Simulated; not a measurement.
# Bismuthene bilayer (AA) in a perpendicular field, part 2 of 4

Aim: how the bismuthene bilayer (AA) screens a field along its normal, and what the field does to its bands. A positive field points along +c.

Plane-wave DFT, PBE-D3(BJ), built-in PAW (the session's first sound run).

So far. Step 2 (Relaxation): The lattice constant a goes from 4.340 to 4.299 Å.

### 3. Single point, field 0

A sawtooth potential applies the field, turning back in the middle of the vacuum. With the dipole correction the typed value is the field outside the slab. The induced dipole is small, so the SCF threshold is tight.

The cell differs from the one that the last finished run ended in (c 36.760 → 24.429 Å).

Input file input.yaml:

```yaml
crystal:
  lattice:
    - [4.298735057, 0.0, 0.0]
    - [-2.1493675285, 3.7228137635, 0.0]
    - [0.0, 0.0, 24.4289530447]
  atoms:
    - { symbol: Bi, position: [0.6666666667, 0.3333333333, 0.3684152974] }
    - { symbol: Bi, position: [0.3333333333, 0.6666666667, 0.4399336859] }
    - { symbol: Bi, position: [0.6666666667, 0.3333333333, 0.5600663141] }
    - { symbol: Bi, position: [0.3333333333, 0.6666666667, 0.6315847026] }
kpoints:
  mp_grid: { grid: [12, 12, 1] }
  band_path:
    path: [[0, 0, 0], [0.5, 0, 0], [0.33333333, 0.33333333, 0], [0, 0, 0]]
    npoints: 16
hamiltonian:
  xc: pbe
  dispersion: d3bj
scf:
  occupations: { method: fermi_dirac, width: 0.05 }
  convergence: { dr2_threshold: 1.0e-10 }
efield:
  axis: 3
  dipole_correction: true
  ramp_position: 0.97
  ramp_width: 0.06
  amplitude: 0
output:
  dos: { projected: true, e_range: [-6, 5] }
  bader: true
  write_potential: true
  write_density: true
  volumetric_format: npy
  elf: true
```

Launch:

```sh
$ dft run input.yaml --threads 4 --pin off --max-ram 6144MiB --backend cpu --events-out ev --progress --plain --runs-dir out
```

Numbers of over 12 decimals in the logs are rounded to 6 here.

What it wrote:

```text
[...]
Crystal: 4 atoms, lattice volume = 390.946 Å³
Basis set: ecut = 420 eV, 7611 PW (Γ)
Bands: 36, of which v1, the nominal top of the filled ones, is band 30 counted from 1 (29 counted from 0)
Symmetry: 6 space group operations
k-points: 19 of 144 (time reversal used)
[...]
SCF iter   1: F=—  HF=-49587.081923 eV  |F-HF|=—  |Δ(HF+E_count)|=         —  Δρ=8.41e-4  dr2=9.76e-3  ethr=1.77e-3  p=-0.000 e·Å  D=-5.39e-15 V/Å  ΔV_dip=0.00 eV  dr2_dipole=2.92e-8  V_vac-E_F(+/−)=3.98/3.98 eV  ⟨swp⟩=10.0  Hψ=3281  notcnv=0  defer=1
efield: sawtooth ramp at fractional position 0.9700 (set: `efield.ramp_position`, or a place that a band, a saddle search or an elastic batch's reference lends), width 0.0600; the density the first Hamiltonian is built on has a dipole p = -0.000 e·Å; the dipole correction subtracts the counter field D = -5.39e-15 V/Å, which shifts the + side's vacuum level by +0.00 eV against the − side's; the planar-averaged density in the ramp window peaks in size at 1.3e-5 e/Å³
[...]
SCF iter   2: F=—  HF=-49587.085407 eV  |F-HF|=—  |Δ(HF+E_count)|=   3.48e-3  Δρ=6.71e-4  dr2=1.51e-2  ethr=1.63e-5  p=0.000 e·Å  D=3.82e-5 V/Å  ΔV_dip=-0.00 eV  dr2_dipole=4.39e-7  V_vac-E_F(+/−)=3.88/3.88 eV  ⟨swp⟩=2.5  Hψ=1526  notcnv=0  defer=14
[...]
SCF iter  10: F=-49587.084847 eV  HF=-49587.084847 eV  |F-HF|=8.73e-11  |Δ(HF+E_count)|=  4.15e-10  Δρ=6.14e-8  dr2=1.98e-11  ethr=1.00e-12  p=0.000 e·Å  D=5.39e-8 V/Å  ΔV_dip=-0.00 eV  dr2_dipole=4.31e-13  V_vac-E_F(+/−)=3.87/3.87 eV  ⟨swp⟩=7.9  Hψ=1860  notcnv=0
SCF 1 converged in 10 iterations: F = -49587.084847 eV  dr2 = 1.98e-11
[...]
NSCF: frozen V_eff on 49 k-points
efield: sawtooth ramp at fractional position 0.9700 (kept from the solve that this one continues, or follows in the run), width 0.0600; the density the first Hamiltonian is built on has a dipole p = 0.000 e·Å; the dipole correction subtracts the counter field D = 5.39e-8 V/Å, which shifts the + side's vacuum level by -0.00 eV against the − side's; the planar-averaged density in the ramp window peaks in size at 1.8e-6 e/Å³
WARN: The output density's exchange-correlation potential varies sharply where the density is thin. Do not read a vacuum level from v_tot or v_xc, or from such a field of the output density. On a cell that repeats whose density bears no net charge and no dipole along the vacuum's axis use v_es (v_loc + v_h of the components); under efield.dipole_correction with no amplitude use v_es + v_field, which holds any externa [...]
SCF converged after 10 iterations
Free energy (F): -49587.084847 eV
[...]
Internal energy: -49587.083023 eV  (E = F + TS)
E sigma→0 (E₀):  -49587.083935 eV
Entropy (-TS):   -0.001824 eV (-0.456 meV/atom)
Fermi energy:    1.093945 eV
Dipole field:    D = -0.000001 V/Å  (p = -0.000001 e·Å, saw-weighted, corrected)
Work function:   Φ+ = 3.8681 eV   Φ− = 3.8681 eV
Levels:          The Fermi level and band energies are counted from a zero that moves with the ramp; work functions are not
[...]
--- Band table (eV; the first three rows and the last of 19) ---
  k-point 0: bands = [... 26 lower, 0.6353, 0.6353, 0.9460, 0.9460, 1.1970, 2.9745, 3.2267, 3.2267, ... 2 higher]
  k-point 1: bands = [... 26 lower, 0.1088, 0.4697, 0.7980, 0.8891, 2.0140, 2.5893, 3.0927, 3.3065, ... 2 higher]
  k-point 2: bands = [... 26 lower, -0.2576, 0.1011, 0.4610, 0.6446, 1.8232, 2.6606, 3.0324, 3.4342, ... 2 higher]
  k-point 18: bands = [... 26 lower, -1.9433, -1.9433, -0.7373, -0.7373, 1.3662, 2.7593, 3.1841, 3.1841, ... 2 higher]
--- Bader charges: 4 sites ---
  site symbol  charge [e]  shift [e]
     0     Bi     -0.0092     0.0000
     1     Bi      0.0092     0.0000
     2     Bi      0.0092     0.0000
     3     Bi     -0.0092     0.0000
  estimated error of the sums over rays = 1.7e-4 e
```

It took 19 s on 4 threads of Arm Neoverse V2, shared host; peak memory 0.86 GiB; 74 s of CPU time.

In the SCF lines HF is the Harris–Foulkes energy and dr2 the Hartree energy of the density residual, in eV; the loop may stop once dr2 is under the threshold and the program's other checks hold. Hψ counts applications of the Hamiltonian.

This step gave:

* energy at zero smearing: -49587.0839 eV
* dipole along the normal: -1.25e-6 e·Å
* gap along the path: 0.2510 eV
* smallest direct gap along the path: 0.2510 eV
* ionisation energy, upper face: 4.016 eV
* electron affinity, upper face: 3.765 eV
* gap, the smaller of path and mesh: 0.2510 eV

Running mean over a fixed 2.6 Å (it still follows the layers) of the planar mean; the ramp of the sawtooth is left out. Electron's electrostatic potential energy less the Fermi level against z:

z (Å), electron's electrostatic potential energy less the Fermi level (eV) and a bar from the least value:
```
      3.0       3.87 ##############################
      3.5       3.87 ##############################
      4.0       3.87 ##############################
      4.5       3.87 ##############################
      5.0       3.86 ##############################
      5.5       3.84 ##############################
      6.0       3.78 ##############################
      6.5       3.58 #############################
      7.0       2.87 ############################
      7.5       0.83 #######################
      8.0      -2.02 ################
      8.5      -4.07 ###########
      9.0      -5.70 #######
      9.5      -7.87 ##
     10.0      -8.55 
     10.5      -6.81 ####
     11.0      -4.95 #########
     11.5      -3.77 ############
     12.0      -2.66 ##############
     12.5      -2.75 ##############
     13.0      -3.95 ###########
     13.5      -5.16 ########
     14.0      -7.12 ####
     14.5      -8.64 
     15.0      -7.57 ###
     15.5      -5.42 ########
     16.0      -3.85 ###########
     16.5      -1.63 #################
     17.0       1.21 ########################
     17.5       3.04 ############################
     18.0       3.63 #############################
     18.5       3.80 ##############################
     19.0       3.85 ##############################
     19.5       3.86 ##############################
     20.0       3.87 ##############################
     20.5       3.87 ##############################
     21.0       3.87 ##############################
```

The density of states has structure finer than the step of the table below, so its rows give means over 0.2 eV, whole bins alone (the curve runs from -6 to 1.99 eV). Peaks (eV: height): -3.71: 5.80, -3.49: 6.11, -2.06: 8.09, -1.53: 9.67, -1.20: 7.75, 1.55: 6.18, 1.86: 6.37.

Density of states against energy, zero at the Fermi level of the run, which the smearing sets inside the gap; means over each step:

energy (eV), density of states (states/eV a cell) and a bar:
```
     -4.2       0.00 
     -4.0       0.71 ####
     -3.8       3.10 ################
     -3.6       2.82 ###############
     -3.4       3.55 ###################
     -3.2       2.92 ###############
     -3.0       3.01 ################
     -2.8       2.74 ##############
     -2.6       3.68 ###################
     -2.4       3.66 ###################
     -2.2       2.78 ###############
     -2.0       5.68 ##############################
     -1.8       3.09 ################
     -1.6       4.74 #########################
     -1.4       5.52 #############################
     -1.2       4.80 #########################
     -1.0       2.06 ###########
     -0.8       1.38 #######
     -0.6       1.27 #######
     -0.4       0.92 #####
     -0.2       1.17 ######
      0.0       0.00 
      0.2       0.23 #
      0.4       1.50 ########
      0.6       1.93 ##########
      0.8       2.78 ###############
      1.0       3.14 #################
      1.2       1.64 #########
      1.4       3.59 ###################
      1.6       4.61 ########################
      1.8       4.46 ########################
```

Projected DOS per atom over height of the atomic layer and energy from the Fermi level. Layers: Bi Bi Bi Bi from below.

Ten even steps from '0' (0.00 states/eV) to '9' (1.56 states/eV), each cell a mean:
```
7667
6666
3333
4334
2112
0000
1111
2222
6446
9779
5555
6666
6666
4444
4554
4664
1111
0000
0000
0000
0000
0000
```
Columns: height of the atomic layer (Å) from 9 to 15.4 (not evenly spaced); rows upwards: energy from the Fermi level (eV) from -5.96 to 1.96.

The electronic bands at the labelled points (eV, zero at the Fermi level of the run, which the smearing sets inside the gap):

| point | band 27 | band 28 | band 29 | band 30 | band 31 | band 32 | band 33 | band 34 |
| --- | --- | --- | --- | --- | --- | --- | --- | --- |
| Γ | -0.46 | -0.46 | -0.15 | -0.15 | 0.10 | 1.88 | 2.13 | 2.13 |
| halfway | -1.39 | -1.35 | -1.07 | -1.00 | 0.31 | 1.50 | 2.10 | 2.38 |
| M | -2.60 | -1.98 | -1.57 | -1.57 | 0.80 | 0.81 | 1.89 | 2.27 |
| halfway | -2.73 | -2.50 | -2.11 | -1.57 | 0.94 | 1.48 | 1.71 | 2.43 |
| K | -3.04 | -3.04 | -1.83 | -1.83 | 0.27 | 1.67 | 2.09 | 2.09 |
| halfway | -2.30 | -2.00 | -1.19 | -0.99 | 1.24 | 1.62 | 1.64 | 2.71 |
| Γ | -0.46 | -0.46 | -0.15 | -0.15 | 0.10 | 1.88 | 2.13 | 2.13 |

Valence density in the ca plane at fractional y = 0.333, with atoms of Bi within 0.2 Å of it. It is the smooth field of the valence electrons, not physical close to the nuclei.

Values in e/Å³, 6 rows by 16 columns, each cell a mean:
```
0.0 0.0 0.0 0.1 0.9 0.5 0.1 0.1 0.3 1.0 0.3 0.1 0.0 0.0 0.0 0.0
0.0 0.0 0.0 0.4 4.9 2.3 0.1 0.1 1.1 5.5 1.0 0.1 0.0 0.0 0.0 0.0
0.0 0.0 0.0 0.3 3.9 1.8 0.1 0.1 0.9 4.3 0.8 0.1 0.0 0.0 0.0 0.0
0.0 0.0 0.0 0.1 0.4 0.3 0.1 0.1 0.2 0.4 0.2 0.1 0.0 0.0 0.0 0.0
0.0 0.0 0.0 0.0 0.1 0.1 0.2 0.1 0.0 0.1 0.2 0.2 0.1 0.0 0.0 0.0
0.0 0.0 0.0 0.0 0.1 0.2 0.2 0.1 0.1 0.1 0.2 0.2 0.1 0.0 0.0 0.0
```
Columns run along c (16.0 Å, from fractional 0.18 to 0.84 of the cell), rows up along a (4.3 Å). Atoms in or near the plane, at fractional coordinates: Bi at (0.37, 0.67), Bi at (0.56, 0.67).

Electrostatic potential energy in the ca plane at fractional y = 0.333, with atoms of Bi within 0.2 Å of it. With pseudopotentials it is smooth inside the atoms' cores, unlike the true potential.

Ten even steps from '0' (-74 eV) to '9' (5 eV), each cell a mean:
```
99999999999888899999999988889999999999999999
99999999998644689999999864468999999999999999
99999999997200168999999720016899999999999999
99999999996100058999999610005899999999999999
99999999997300269999999730027999999999999999
99999999998755689999999875568999999999999999
99999999999988999999999998899999999999999999
99999999999999999999999999999999999999999999
99999999999999999889999999999988999999999999
99999999999999999889999999999989999999999999
99999999999999999999999999999999999999999999
```
Columns run along c (16.0 Å, from fractional 0.18 to 0.84 of the cell; values clipped at the 3rd and 97th percentile), rows up along a (4.3 Å). Atoms in or near the plane, at fractional coordinates: Bi at (0.37, 0.67), Bi at (0.56, 0.67).

ELF in the ca plane at fractional y = 0.333, with atoms of Bi within 0.2 Å of it. It is the smooth field of the valence electrons, not physical close to the nuclei.

Ten even steps from '0' (0.00) to '9' (0.68), each cell a mean:
```
00000124678766666543213666666655432100000000
00001247998765555431126776555543210000000000
00001368997521455421147752145442100000000000
00001369987312254321157731235432100000000000
00001368997522455421147752245542100000000000
00001247898765556532126776555553211000000000
00000024677766666554213566666655543210000000
00000001134445565566421234556556665421000000
00000000000123455566631011345556777532000000
00000000001123455566631012345556777531000000
00000001234555566565421245566656665421000000
```
Columns run along c (16.0 Å, from fractional 0.18 to 0.84 of the cell), rows up along a (4.3 Å). Atoms in or near the plane, at fractional coordinates: Bi at (0.37, 0.67), Bi at (0.56, 0.67).

The gap is 0.25 eV, with the valence edge 4.02 eV and the conduction edge 3.77 eV under the upper vacuum level. Spin-orbit coupling, left out in this run, matters for the bands of elements this heavy.

### 4. Atoms held, field 0.05 V/Å

Changes to input.yaml since step 3:

```diff
@@ -26,6 +26,4 @@
   ramp_width: 0.06
-  amplitude: 0
+  amplitude: 0.05
 output:
-  dos: { projected: true, e_range: [-6, 5] }
-  bader: true
   write_potential: true
@@ -33,2 +31 @@
   volumetric_format: npy
-  elf: true
```

What it wrote:

```text
[...]
Crystal: 4 atoms, lattice volume = 390.946 Å³
Basis set: ecut = 420 eV, 7611 PW (Γ)
Bands: 36, of which v1, the nominal top of the filled ones, is band 30 counted from 1 (29 counted from 0)
Symmetry: 6 space group operations
k-points: 19 of 144 (time reversal used)
[...]
k-point 0: bands = [... 26 lower, 0.6350, 0.6350, 0.9458, 0.9458, 1.1969, 2.9742, 3.2263, 3.2263, ... 2 higher]
  k-point 1: bands = [... 26 lower, 0.1089, 0.4693, 0.7978, 0.8888, 2.0137, 2.5889, 3.0925, 3.3061, ... 2 higher]
  k-point 2: bands = [... 26 lower, -0.2578, 0.1007, 0.4608, 0.6444, 1.8229, 2.6602, 3.0321, 3.4339, ... 2 higher]
  k-point 18: bands = [... 26 lower, -1.9439, -1.9432, -0.7389, -0.7362, 1.3659, 2.7591, 3.1834, 3.1842, ... 2 higher]
[key lines of the parts left out:]
SCF converged after 13 iterations
Free energy (F): -49587.085876 eV
Fermi energy:    1.093735 eV
Dipole field:    D = 0.019051 V/Å  (p = 0.041159 e·Å, saw-weighted, corrected)
```

It took 15 s on 4 threads; peak memory 0.78 GiB; 56 s of CPU time.

The dipole is 0.0412 e·Å, and the gap 0.251 eV.

### 5. Atoms held, field -0.05 V/Å

Changes to input.yaml since step 4:

```diff
@@ -26,3 +26,3 @@
   ramp_width: 0.06
-  amplitude: 0.05
+  amplitude: -0.05
 output:
```

What it wrote:

```text
[...]
Crystal: 4 atoms, lattice volume = 390.946 Å³
Basis set: ecut = 420 eV, 7611 PW (Γ)
Bands: 36, of which v1, the nominal top of the filled ones, is band 30 counted from 1 (29 counted from 0)
Symmetry: 6 space group operations
k-points: 19 of 144 (time reversal used)
[...]
k-point 0: bands = [... 26 lower, 0.6350, 0.6350, 0.9458, 0.9458, 1.1969, 2.9742, 3.2263, 3.2263, ... 2 higher]
  k-point 1: bands = [... 26 lower, 0.1089, 0.4693, 0.7978, 0.8888, 2.0137, 2.5889, 3.0925, 3.3061, ... 2 higher]
  k-point 2: bands = [... 26 lower, -0.2578, 0.1007, 0.4608, 0.6444, 1.8229, 2.6602, 3.0321, 3.4339, ... 2 higher]
  k-point 18: bands = [... 26 lower, -1.9439, -1.9432, -0.7389, -0.7362, 1.3659, 2.7591, 3.1834, 3.1842, ... 2 higher]
[key lines of the parts left out:]
SCF converged after 13 iterations
Free energy (F): -49587.085876 eV
Fermi energy:    1.093735 eV
Dipole field:    D = -0.019051 V/Å  (p = -0.041159 e·Å, saw-weighted, corrected)
```

Wall time 15 s (4 threads); peak memory 0.78 GiB.

The dipole is -0.0412 e·Å, and the gap 0.251 eV.

### 6. Atoms held, field 0.1 V/Å

Changes to input.yaml since step 5:

```diff
@@ -26,3 +26,3 @@
   ramp_width: 0.06
-  amplitude: -0.05
+  amplitude: 0.1
 output:
```

What it wrote:

```text
[...]
Crystal: 4 atoms, lattice volume = 390.946 Å³
Basis set: ecut = 420 eV, 7611 PW (Γ)
Bands: 36, of which v1, the nominal top of the filled ones, is band 30 counted from 1 (29 counted from 0)
Symmetry: 6 space group operations
k-points: 19 of 144 (time reversal used)
[...]
k-point 0: bands = [... 26 lower, 0.6340, 0.6340, 0.9454, 0.9454, 1.1966, 2.9735, 3.2251, 3.2251, ... 2 higher]
  k-point 1: bands = [... 26 lower, 0.1090, 0.4684, 0.7974, 0.8880, 2.0128, 2.5879, 3.0918, 3.3051, ... 2 higher]
  k-point 2: bands = [... 26 lower, -0.2584, 0.0998, 0.4604, 0.6437, 1.8218, 2.6589, 3.0312, 3.4331, ... 2 higher]
  k-point 18: bands = [... 26 lower, -1.9450, -1.9437, -0.7408, -0.7354, 1.3651, 2.7585, 3.1821, 3.1836, ... 2 higher]
[key lines of the parts left out:]
SCF converged after 14 iterations
Free energy (F): -49587.088963 eV
Fermi energy:    1.093105 eV
Dipole field:    D = 0.038104 V/Å  (p = 0.082325 e·Å, saw-weighted, corrected)
```

It took 15 s on 4 threads; peak memory 0.78 GiB.

The dipole is 0.0823 e·Å, and the gap 0.251 eV.

### 7. Single point, field 0.2 V/Å

Changes to input.yaml since step 6:

```diff
@@ -26,3 +26,3 @@
   ramp_width: 0.06
-  amplitude: 0.1
+  amplitude: 0.2
 output:
```

What it wrote:

```text
[...]
Crystal: 4 atoms, lattice volume = 390.946 Å³
Basis set: ecut = 420 eV, 7611 PW (Γ)
Bands: 36, of which v1, the nominal top of the filled ones, is band 30 counted from 1 (29 counted from 0)
Symmetry: 6 space group operations
k-points: 19 of 144 (time reversal used)
[...]
k-point 0: bands = [... 26 lower, 0.6301, 0.6301, 0.9437, 0.9437, 1.1952, 2.9703, 3.2201, 3.2201, ... 2 higher]
  k-point 1: bands = [... 26 lower, 0.1095, 0.4646, 0.7957, 0.8849, 2.0089, 2.5838, 3.0889, 3.3009, ... 2 higher]
  k-point 2: bands = [... 26 lower, -0.2607, 0.0961, 0.4586, 0.6412, 1.8177, 2.6535, 3.0276, 3.4296, ... 2 higher]
  k-point 18: bands = [... 26 lower, -1.9487, -1.9462, -0.7458, -0.7350, 1.3619, 2.7561, 3.1777, 3.1808, ... 2 higher]
[key lines of the parts left out:]
SCF converged after 12 iterations
Free energy (F): -49587.101314 eV
Fermi energy:    1.090560 eV
Dipole field:    D = 0.076241 V/Å  (p = 0.164719 e·Å, saw-weighted, corrected)
```

The job ended after 14 s (4 threads; peak memory 0.78 GiB).

The dipole is 0.165 e·Å, and the gap 0.252 eV.

### 8. Single point, field 0.3 V/Å

Changes to input.yaml since step 7:

```diff
@@ -26,4 +26,6 @@
   ramp_width: 0.06
-  amplitude: 0.2
+  amplitude: 0.3
 output:
+  dos: { projected: true, e_range: [-6, 5] }
+  bader: true
   write_potential: true
@@ -31 +33,2 @@
   volumetric_format: npy
+  elf: true
```

What it wrote:

```text
[...]
Crystal: 4 atoms, lattice volume = 390.946 Å³
Basis set: ecut = 420 eV, 7611 PW (Γ)
Bands: 36, of which v1, the nominal top of the filled ones, is band 30 counted from 1 (29 counted from 0)
Symmetry: 6 space group operations
k-points: 19 of 144 (time reversal used)
[...]
k-point 2: bands = [... 26 lower, -0.2647, 0.0898, 0.4554, 0.6369, 1.8107, 2.6440, 3.0208, 3.4236, ... 2 higher]
  k-point 18: bands = [... 26 lower, -1.9546, -1.9508, -0.7524, -0.7363, 1.3565, 2.7521, 3.1707, 3.1754, ... 2 higher]
--- Bader charges: 4 sites ---
  site symbol  charge [e]  shift [e]
     0     Bi     -0.0427     0.0000
     1     Bi      0.0245     0.0000
     2     Bi     -0.0063     0.0000
     3     Bi      0.0245     0.0000
  estimated error of the sums over rays = 3.0e-4 e
[key lines of the parts left out:]
SCF converged after 14 iterations
Free energy (F): -49587.121911 eV
Fermi energy:    1.086205 eV
Dipole field:    D = 0.114437 V/Å  (p = 0.247242 e·Å, saw-weighted, corrected)
```

Wall time 21 s (4 threads); peak memory 0.85 GiB.

The dipole is 0.247 e·Å, and the gap 0.252 eV.

(Part 2 of 4 ends here.)

[Logs are printed without paths, hosts, clocks, repeated set-up lines and the standing remarks that a program may print on its own settings, such as how far it seeks lower states.]

[Hosts, paths, dates, database ids (printed as entryN), source tags and the programs' standing remarks are cut or masked in the printed files.]

[Maps of the electrostatic potential energy from the program leave out the sawtooth potential of an applied field or a dipole correction, so their vacuum need not be flat; planar profiles and work functions include it.]

[The density of states shown here was stored with 400 of the rows of the run's finer table, so its peaks can read low, often by over a quarter, or be missed, and its means over a window can be off by a tenth or more.]
